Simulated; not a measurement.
# Simulated STM of Ni(110)-(2x1)-O added row, part 2 of 3

Wanted: filled- and empty-state images of Ni(110)-(2x1)-O added row.

Plane-wave DFT, r2SCAN, built-in PAW (the session's first sound run).

So far, work function, upper face (eV): step 2 (relaxing the slab) 4.85.

### 3. Band densities for the images (continued)

Band density in the cb plane at fractional x = 0.500, with atoms of Ni and O within 0.2 Å of it.

Values in Å⁻³, 7 rows by 16 columns, each cell a mean:
```
0.00 0.00 0.00 0.01 0.02 0.00 0.02 0.01 0.02 0.00 0.00 0.00 0.00 0.00 0.00 0.00
0.00 0.00 0.00 0.02 0.31 0.01 0.24 0.07 0.00 0.00 0.00 0.00 0.00 0.00 0.00 0.00
0.00 0.00 0.00 0.00 0.06 0.01 0.05 0.02 0.00 0.00 0.00 0.00 0.00 0.00 0.00 0.00
0.00 0.00 0.00 0.00 0.01 0.00 0.00 0.00 0.00 0.00 0.00 0.00 0.00 0.00 0.00 0.00
0.00 0.00 0.00 0.01 0.15 0.01 0.12 0.05 0.00 0.00 0.00 0.00 0.00 0.00 0.00 0.00
0.00 0.00 0.00 0.02 0.23 0.01 0.18 0.05 0.00 0.00 0.00 0.00 0.00 0.00 0.00 0.00
0.00 0.00 0.00 0.00 0.01 0.00 0.01 0.01 0.04 0.00 0.00 0.00 0.00 0.00 0.00 0.00
```
Columns run along c (16.0 Å, from fractional 0.25 to 0.97 of the cell), rows up along b (5.0 Å). Atoms in or near the plane, at fractional coordinates: Ni at (0.44, 0.25), Ni at (0.44, 0.75), Ni at (0.55, 0.25), Ni at (0.55, 0.75), O at (0.62, 0.00).

Band density in the cb plane at fractional x = 0.500, with atoms of Ni and O within 0.2 Å of it.

Ten steps, logarithmic in the rise over the least value, from '0' (0.0 Å⁻³) to '9' (2.6 Å⁻³), each cell a mean:
```
00000000001111000111023320000000000000000000
00000000012454101355211100000000000000000000
00000000014896202698310000000000000000000000
00000000014896202698410000000000000000000000
00000000013553101455310000000000000000000000
00000000001111000111100000000000000000000000
00000000000110000011000000000000000000000000
00000000001332001233210000000000000000000000
00000000014775102587410000000000000000000000
00000000015896202698410000000000000000000000
00000000013675201576300000000000000000000000
00000000001222100222112210000000000000000000
00000000000110000010034431000000000000000000
```
Columns run along c (16.0 Å, from fractional 0.25 to 0.97 of the cell), rows up along b (5.0 Å). Atoms in or near the plane, at fractional coordinates: Ni at (0.44, 0.25), Ni at (0.44, 0.75), Ni at (0.55, 0.25), Ni at (0.55, 0.75), O at (0.62, 0.00).

By hand: a state at energy E under a flat barrier decays with κ = 0.512 √(barrier in eV) Å⁻¹. For the window at +0.2 V the mean barrier is 4.86 − (+0.10) = 4.76 eV, so κ = 1.12 Å⁻¹ for states at the zone centre; the fit gives 1.35 Å⁻¹. It is larger, as for states with momentum along the surface, which decay faster.

Over the biases and setpoints the corrugation runs from 0.44 to 0.85 Å.

### 4. Another functional: hamiltonian.xc = "pbe"

This step: plane-wave DFT, PBE, built-in PAW; Tersoff-Hamann images, but for the change named below.

The geometry is kept and the functional is PBE; other changes against the main runs: but for the change named below files and cutoff 500 → 420.

File input.yaml:

```yaml
crystal:
  lattice:
    - [3.52, 0.0, 0.0]
    - [0.0, 4.9780317396, 0.0]
    - [0.0, 0.0, 22.0780317396]
  atoms:
    - { symbol: Ni, position: [0.0, 0.0, 0.3849980877], spin: 0.7 }
    - { symbol: Ni, position: [0.0, 0.5, 0.3849980877], spin: 0.7 }
    - { symbol: Ni, position: [0.5, 0.25, 0.4413666965], spin: 0.7 }
    - { symbol: Ni, position: [0.5, 0.75, 0.4413666965], spin: 0.7 }
    - { symbol: Ni, position: [0.0, 0.0, 0.4924925283], spin: 0.7 }
    - { symbol: Ni, position: [0.0, 0.5, 0.4954138194], spin: 0.7 }
    - { symbol: Ni, position: [0.5, 0.2538811704, 0.5498951834], spin: 0.7 }
    - { symbol: Ni, position: [0.5, 0.7461188296, 0.5498951834], spin: 0.7 }
    - { symbol: Ni, position: [0.0, 0.0, 0.6054472472], spin: 0.7 }
    - { symbol: O, position: [0.5, 0.0, 0.6184209534] }
magnetization:
  spin_polarized: true
kpoints:
  mp_grid: { grid: [18, 12, 1] }
hamiltonian:
  xc: pbe
scf:
  occupations: { method: fermi_dirac, width: 0.05 }
  convergence: { dr2_threshold: 1.0e-09 }
  n_extra_bands: 22
efield:
  axis: 3
  dipole_correction: true
  ramp_position: 0.97
  ramp_width: 0.06
output:
  band_densities: [{ e_range: [-0.7, 0] }, { e_range: [0, 0.7] }]
  write_potential: true
  write_density: true
  volumetric_format: npy
```

Launch:

```
> dft run input.yaml --threads 4 --pin off --max-ram 12288MiB --backend cpu --events-out ev --progress --plain --runs-dir out
```

Wall time 8.2 min (4 threads of Arm Neoverse V1, shared host); peak memory 5.2 GiB; 31 min of CPU time.

Numbers from this step:

```yaml
energy_at_zero_smearing: -53119.7331 eV
total_moment: 6.508 μB
work_function_upper_face: 4.848 eV
work_function_lower_face: 4.437 eV
dipole_along_the_normal: -0.03988 e·Å
decay_constant_at_minus_0p7_v: 1.367 Å⁻¹
decay_constant_at_plus_0p7_v: 1.300 Å⁻¹
step_between_the_vacuum_levels: 0.4118 eV
```

Tip height over the top atom over a1 and a2. Constant current at the density 4.141e-06 e/Å^3, sample bias -0.7 V.

Ten even steps from '_' (2.96 Å) to '@' (3.76 Å):
```
@@@@@@@@@@@@%%%%%%##############%%%%%%@@@@@@@@@@
@@@@@@@@@@%%%%%%##################%%%%%%@@@@@@@@
%%%%%%%%%%%%######**************######%%%%%%%%%%
%%%%%%########******++++++++++******########%%%%
####********++++++==============++++++********##
++++++++++++====------------------====++++++++++
==========----::::::..........::::::----========
--------::::::......__________......::::::------
::::::::::::....__________________....::::::::::
--------::::::......__________......::::::------
==========----::::::..........::::::----========
++++++++++++====------------------====++++++++++
####********++++++==============++++++********##
%%%%%%########******++++++++++******########%%%%
%%%%%%%%%%%%######**************######%%%%%%%%%%
@@@@@@@@@@%%%%%%##################%%%%%%@@@@@@@@
@@@@@@@@@@@@%%%%%%##############%%%%%%@@@@@@@@@@
@@@@@@@@@@@@%%%%%%%%##########%%%%%%%%@@@@@@@@@@
```
Columns: a1 from 0 to 0.958; rows upwards: a2 from 0 to 0.944.

Tip height over the top atom over a1 and a2. Constant current at the density 3.432e-06 e/Å^3, sample bias -0.7 V, tip polarisation 0.4 along the up spin.

Ten even steps from '_' (2.97 Å) to '@' (3.75 Å):
```
@@@@@@@@@@@@%%%%%%%%##########%%%%%%%%@@@@@@@@@@
@@@@@@@@@@%%%%%%%%##############%%%%%%%%@@@@@@@@
%%%%%%%%%%%%########**********########%%%%%%%%%%
%%%%##########********++++++********##########%%
##**********++++++++==========++++++++**********
++++++++++========--------------========++++++++
========------::::::::......::::::::------======
------::::::......______________......::::::----
::::::::::......__________________......::::::::
------::::::......______________......::::::----
========------::::::::......::::::::------======
++++++++++========--------------========++++++++
##**********++++++++==========++++++++**********
%%%%##########********++++++********##########%%
%%%%%%%%%%%%########**********########%%%%%%%%%%
@@@@@@@@@@%%%%%%%%##############%%%%%%%%@@@@@@@@
@@@@@@@@@@@@%%%%%%%%##########%%%%%%%%@@@@@@@@@@
@@@@@@@@@@@@@@%%%%%%%%######%%%%%%%%@@@@@@@@@@@@
```
Columns: a1 from 0 to 0.958; rows upwards: a2 from 0 to 0.944.

Tip height over the top atom over a1 and a2. Constant current at the density 2.352e-06 e/Å^3, sample bias +0.7 V.

Ten even steps from '0' (3.06 Å) to '9' (3.77 Å):
```
999998877666566677889999
999988776655555667788999
888887766555455566778888
887776655444444455667778
777666554333333345566677
665554433222222233445556
444443322111111122334444
443332211100000111223334
333322211000000011222333
443332211100000111223334
444443322111111122334444
665554433222222233445556
777666554333333345566677
887776655444444455667778
888887766555455566778888
999988776655555667788999
999998877666566677889999
999998877666666677889999
```
Columns: a1 from 0 to 0.958; rows upwards: a2 from 0 to 0.944.

Tip height over the top atom over a1 and a2. Constant current at the density 1.937e-06 e/Å^3, sample bias +0.7 V, tip polarisation 0.4 along the up spin.

Values in Å, 12 rows by 16 columns, each cell a mean:
```
3.76 3.75 3.71 3.68 3.61 3.56 3.49 3.46 3.45 3.47 3.52 3.57 3.64 3.69 3.73 3.75
3.71 3.70 3.67 3.63 3.57 3.51 3.45 3.41 3.40 3.42 3.47 3.53 3.60 3.64 3.69 3.71
3.63 3.62 3.58 3.54 3.48 3.42 3.35 3.32 3.30 3.32 3.38 3.44 3.51 3.55 3.60 3.62
3.53 3.52 3.49 3.45 3.39 3.33 3.26 3.22 3.21 3.23 3.29 3.34 3.41 3.46 3.51 3.53
3.42 3.41 3.38 3.34 3.28 3.22 3.15 3.11 3.10 3.12 3.18 3.23 3.30 3.35 3.39 3.41
3.37 3.36 3.33 3.29 3.23 3.17 3.11 3.07 3.06 3.08 3.13 3.19 3.25 3.30 3.34 3.36
3.40 3.39 3.36 3.32 3.26 3.20 3.14 3.10 3.09 3.11 3.16 3.22 3.28 3.33 3.37 3.39
3.48 3.47 3.44 3.40 3.34 3.28 3.21 3.17 3.16 3.18 3.24 3.30 3.37 3.41 3.46 3.48
3.60 3.59 3.56 3.52 3.46 3.40 3.33 3.29 3.28 3.30 3.36 3.41 3.48 3.53 3.58 3.60
3.68 3.67 3.64 3.60 3.54 3.48 3.42 3.38 3.36 3.39 3.44 3.50 3.57 3.61 3.66 3.68
3.75 3.74 3.71 3.67 3.61 3.55 3.49 3.45 3.44 3.46 3.51 3.56 3.63 3.68 3.72 3.74
3.77 3.76 3.73 3.69 3.63 3.57 3.51 3.47 3.46 3.48 3.53 3.59 3.65 3.70 3.74 3.76
```
Columns: a1 from 0 to 0.958; rows upwards: a2 from 0 to 0.944.

Site moment by atom:

| atom | site moment (μB) |
| --- | --- |
| Ni1 | 0.767 |
| Ni2 | 0.845 |
| Ni3 | 0.705 |
| Ni4 | 0.705 |
| Ni5 | 0.799 |
| Ni6 | 0.757 |
| Ni7 | 0.717 |
| Ni8 | 0.717 |
| Ni9 | 0.577 |
| O10 | 0.161 |

The work function comes to 4.85 eV, -0.01 eV from the first level.

### 5. Another functional: hamiltonian.xc = "lda"

This step: plane-wave DFT, LDA, built-in PAW; Tersoff-Hamann images, but for the change named below.

The geometry is kept and the functional is LDA; other changes against the main runs: but for the change named below files and cutoff 500 → 420.

Changes to input.yaml since step 4:

```diff
@@ -21,3 +21,3 @@
 hamiltonian:
-  xc: pbe
+  xc: lda
 scf:
```

Elapsed: 8 min, on 4 threads; peak memory 5.2 GiB.

Numbers from this step:

| Property | Result |
| --- | --- |
| energy at zero smearing | -52508.9864 eV |
| total moment | 6.327 μB |
| work function, upper face | 5.279 eV |
| work function, lower face | 4.847 eV |
| dipole along the normal | -0.04186 e·Å |
| decay constant at -0.7 V | 1.418 Å⁻¹ |
| decay constant at +0.7 V | 1.370 Å⁻¹ |
| step between the vacuum levels | 0.4323 eV |

Tip height over the top atom over a1 and a2. Constant current at the density 3.285e-06 e/Å^3, sample bias -0.7 V.

Values in Å, 12 rows by 16 columns, each cell a mean:
```
3.74 3.73 3.71 3.69 3.65 3.61 3.58 3.56 3.55 3.56 3.59 3.62 3.66 3.69 3.72 3.74
3.69 3.68 3.66 3.64 3.60 3.56 3.52 3.50 3.50 3.51 3.54 3.57 3.61 3.64 3.67 3.69
3.58 3.58 3.56 3.53 3.49 3.45 3.41 3.39 3.38 3.39 3.42 3.46 3.50 3.54 3.57 3.58
3.47 3.46 3.44 3.41 3.36 3.32 3.28 3.26 3.25 3.26 3.30 3.33 3.38 3.41 3.45 3.46
3.30 3.29 3.27 3.24 3.19 3.15 3.11 3.08 3.07 3.09 3.12 3.16 3.21 3.25 3.28 3.29
3.22 3.21 3.18 3.15 3.11 3.07 3.02 2.99 2.99 3.00 3.04 3.08 3.13 3.16 3.19 3.21
3.27 3.26 3.24 3.21 3.16 3.12 3.08 3.05 3.04 3.06 3.09 3.13 3.18 3.22 3.25 3.26
3.40 3.39 3.37 3.34 3.29 3.25 3.21 3.19 3.18 3.19 3.23 3.26 3.31 3.35 3.38 3.39
3.56 3.55 3.53 3.50 3.46 3.42 3.38 3.36 3.35 3.36 3.40 3.43 3.48 3.51 3.54 3.55
3.65 3.65 3.63 3.60 3.56 3.52 3.49 3.46 3.46 3.47 3.50 3.53 3.58 3.61 3.64 3.65
3.73 3.72 3.70 3.68 3.64 3.60 3.57 3.55 3.54 3.55 3.58 3.61 3.65 3.68 3.71 3.73
3.76 3.75 3.73 3.70 3.66 3.63 3.59 3.57 3.57 3.58 3.61 3.64 3.68 3.71 3.74 3.75
```
Columns: a1 from 0 to 0.958; rows upwards: a2 from 0 to 0.944.

Tip height over the top atom over a1 and a2. Constant current at the density 2.755e-06 e/Å^3, sample bias -0.7 V, tip polarisation 0.4 along the up spin.

Values in Å, 12 rows by 16 columns, each cell a mean:
```
3.73 3.73 3.71 3.68 3.65 3.62 3.59 3.57 3.56 3.57 3.60 3.63 3.66 3.69 3.72 3.73
3.68 3.68 3.66 3.63 3.60 3.57 3.54 3.52 3.51 3.52 3.55 3.58 3.61 3.64 3.67 3.68
3.58 3.57 3.55 3.53 3.49 3.46 3.42 3.40 3.40 3.41 3.44 3.46 3.50 3.53 3.56 3.57
3.46 3.45 3.43 3.40 3.36 3.33 3.30 3.28 3.27 3.28 3.31 3.34 3.38 3.41 3.44 3.45
3.29 3.28 3.26 3.23 3.19 3.16 3.12 3.10 3.09 3.10 3.13 3.16 3.21 3.24 3.27 3.28
3.20 3.19 3.17 3.14 3.10 3.07 3.03 3.01 3.00 3.01 3.04 3.07 3.12 3.15 3.18 3.19
3.26 3.25 3.23 3.20 3.16 3.12 3.09 3.07 3.06 3.07 3.10 3.13 3.18 3.21 3.24 3.25
3.39 3.38 3.36 3.33 3.29 3.26 3.22 3.20 3.20 3.21 3.24 3.27 3.31 3.34 3.37 3.38
3.55 3.54 3.52 3.50 3.46 3.43 3.39 3.38 3.37 3.38 3.41 3.44 3.48 3.50 3.53 3.55
3.65 3.64 3.62 3.60 3.56 3.53 3.50 3.48 3.47 3.48 3.51 3.54 3.58 3.60 3.63 3.64
3.72 3.72 3.70 3.67 3.64 3.61 3.58 3.56 3.55 3.56 3.59 3.62 3.65 3.68 3.71 3.72
3.75 3.74 3.72 3.70 3.66 3.63 3.60 3.58 3.58 3.59 3.61 3.64 3.68 3.70 3.73 3.74
```
Columns: a1 from 0 to 0.958; rows upwards: a2 from 0 to 0.944.

Tip height over the top atom over a1 and a2. Constant current at the density 1.790e-06 e/Å^3, sample bias +0.7 V.

Values in Å, 12 rows by 16 columns, each cell a mean:
```
3.75 3.74 3.71 3.68 3.63 3.58 3.53 3.50 3.49 3.51 3.55 3.59 3.65 3.69 3.73 3.75
3.71 3.70 3.67 3.64 3.58 3.54 3.48 3.45 3.44 3.46 3.50 3.55 3.60 3.64 3.68 3.70
3.61 3.60 3.57 3.54 3.48 3.44 3.38 3.35 3.34 3.36 3.40 3.45 3.51 3.55 3.59 3.60
3.50 3.50 3.47 3.43 3.38 3.33 3.27 3.24 3.23 3.25 3.29 3.34 3.40 3.44 3.48 3.50
3.37 3.36 3.33 3.29 3.24 3.19 3.14 3.11 3.10 3.11 3.16 3.20 3.26 3.30 3.34 3.36
3.30 3.29 3.26 3.23 3.17 3.13 3.07 3.05 3.04 3.05 3.09 3.14 3.20 3.24 3.28 3.29
3.34 3.33 3.30 3.27 3.22 3.17 3.11 3.09 3.08 3.09 3.13 3.18 3.24 3.28 3.32 3.34
3.45 3.44 3.41 3.37 3.32 3.27 3.22 3.19 3.18 3.19 3.24 3.28 3.34 3.38 3.42 3.44
3.59 3.58 3.55 3.51 3.46 3.41 3.36 3.33 3.32 3.33 3.38 3.42 3.48 3.52 3.56 3.58
3.67 3.66 3.64 3.60 3.55 3.50 3.45 3.42 3.41 3.43 3.47 3.51 3.57 3.61 3.65 3.67
3.74 3.73 3.71 3.67 3.62 3.57 3.52 3.49 3.48 3.50 3.54 3.58 3.64 3.68 3.72 3.74
3.77 3.76 3.73 3.69 3.64 3.59 3.54 3.51 3.51 3.52 3.56 3.61 3.66 3.70 3.74 3.76
```
Columns: a1 from 0 to 0.958; rows upwards: a2 from 0 to 0.944.

Tip height over the top atom over a1 and a2. Constant current at the density 1.428e-06 e/Å^3, sample bias +0.7 V, tip polarisation 0.4 along the up spin.

Values in Å, 12 rows by 16 columns, each cell a mean:
```
3.76 3.75 3.72 3.68 3.62 3.57 3.51 3.48 3.47 3.49 3.53 3.58 3.65 3.69 3.73 3.75
3.71 3.70 3.67 3.64 3.58 3.52 3.46 3.43 3.42 3.44 3.49 3.54 3.60 3.65 3.69 3.71
3.62 3.61 3.58 3.54 3.48 3.42 3.36 3.33 3.31 3.33 3.38 3.44 3.51 3.55 3.59 3.61
3.52 3.51 3.48 3.44 3.38 3.32 3.25 3.22 3.20 3.22 3.28 3.33 3.40 3.45 3.49 3.51
3.39 3.38 3.35 3.31 3.25 3.19 3.13 3.09 3.08 3.10 3.15 3.21 3.27 3.32 3.36 3.39
3.33 3.32 3.29 3.25 3.19 3.14 3.07 3.04 3.02 3.04 3.10 3.15 3.22 3.26 3.31 3.33
3.37 3.36 3.33 3.29 3.23 3.17 3.11 3.07 3.06 3.08 3.13 3.19 3.25 3.30 3.34 3.36
3.47 3.46 3.42 3.39 3.32 3.27 3.20 3.16 3.15 3.17 3.22 3.28 3.35 3.40 3.44 3.46
3.60 3.59 3.56 3.52 3.45 3.40 3.34 3.30 3.29 3.31 3.36 3.41 3.48 3.53 3.57 3.59
3.68 3.67 3.64 3.60 3.54 3.49 3.43 3.39 3.38 3.40 3.45 3.50 3.57 3.61 3.66 3.68
3.75 3.74 3.71 3.67 3.61 3.56 3.50 3.47 3.46 3.48 3.52 3.57 3.64 3.68 3.72 3.74
3.77 3.76 3.73 3.70 3.64 3.59 3.53 3.50 3.49 3.50 3.55 3.60 3.66 3.71 3.75 3.76
```
Columns: a1 from 0 to 0.958; rows upwards: a2 from 0 to 0.944.

Site moment by atom:

| atom | site moment (μB) |
| --- | --- |
| Ni1 | 0.736 |
| Ni2 | 0.820 |
| Ni3 | 0.680 |
| Ni4 | 0.680 |
| Ni5 | 0.767 |
| Ni6 | 0.731 |
| Ni7 | 0.684 |
| Ni8 | 0.684 |
| Ni9 | 0.538 |
| O10 | 0.156 |

The work function comes to 5.28 eV, +0.42 eV from the first level.

### 6. Varying the input

This step: plane-wave DFT, r2SCAN, built-in PAW; Tersoff-Hamann images.

A run with a changed input: it repeats the earlier run that gave the images with kpoints.mp_grid.grid from [18, 12, 1] to [4, 3, 1]; its output block differs too.

Changes to input.yaml since step 5:

```diff
@@ -19,5 +19,5 @@
 kpoints:
-  mp_grid: { grid: [18, 12, 1] }
+  mp_grid: { grid: [4, 3, 1] }
 hamiltonian:
-  xc: lda
+  xc: r2scan
 scf:
```

It took 4 min on 4 threads; peak memory 2.3 GiB; 15 min of CPU time.

| quantity | this run | earlier run | difference |
| --- | --- | --- | --- |
| work function, upper face (eV) | 4.822 | 4.859 | -0.038 |
| work function, lower face (eV) | 4.159 | 4.160 | -6.4e-4 |
| dipole along the normal (e·Å) | -0.06417 | -0.06775 | 0.0036 |
| total moment (μB) | 7.190 | 7.253 | -0.063 |
| decay constant at -0.7 V (Å⁻¹) | 1.409 | 1.391 | 0.018 |
| corrugation at -0.7 V, setpoint from 3.5 Å (Å) | 0.8827 | 0.8465 | 0.036 |
| corrugation at -0.7 V, setpoint from 3.5 Å, polarised tip (Å) | 0.8735 | 0.8604 | 0.013 |
| decay constant at +0.7 V (Å⁻¹) | 1.243 | 1.277 | -0.035 |
| corrugation at +0.7 V, setpoint from 3.5 Å (Å) | 0.6071 | 0.5704 | 0.037 |

What moves beyond 0.01 in its unit (for the dipole 0.5 % and 5e-5 e·Å, for corrugations under 0.1 Å a tenth of their size): dipole along the normal (+0.00358 e·Å), work function, upper face (-0.0376 eV), corrugation at +0.7 V, setpoint from 3.5 Å (+0.0367 Å), corrugation at -0.7 V, setpoint from 3.5 Å (+0.0362 Å) and decay constant at +0.7 V (-0.0345 Å⁻¹), among others.

The change shows in the results, which are not taken further.

(Continued in part 3 of 3.)

[Logs are printed without paths, hosts, clocks, repeated set-up lines and the standing remarks that a program may print on its own settings, such as how far it seeks lower states.]

[Hosts, paths, dates, database ids (printed as entryN), source tags and the programs' standing remarks are cut or masked in the printed files.]
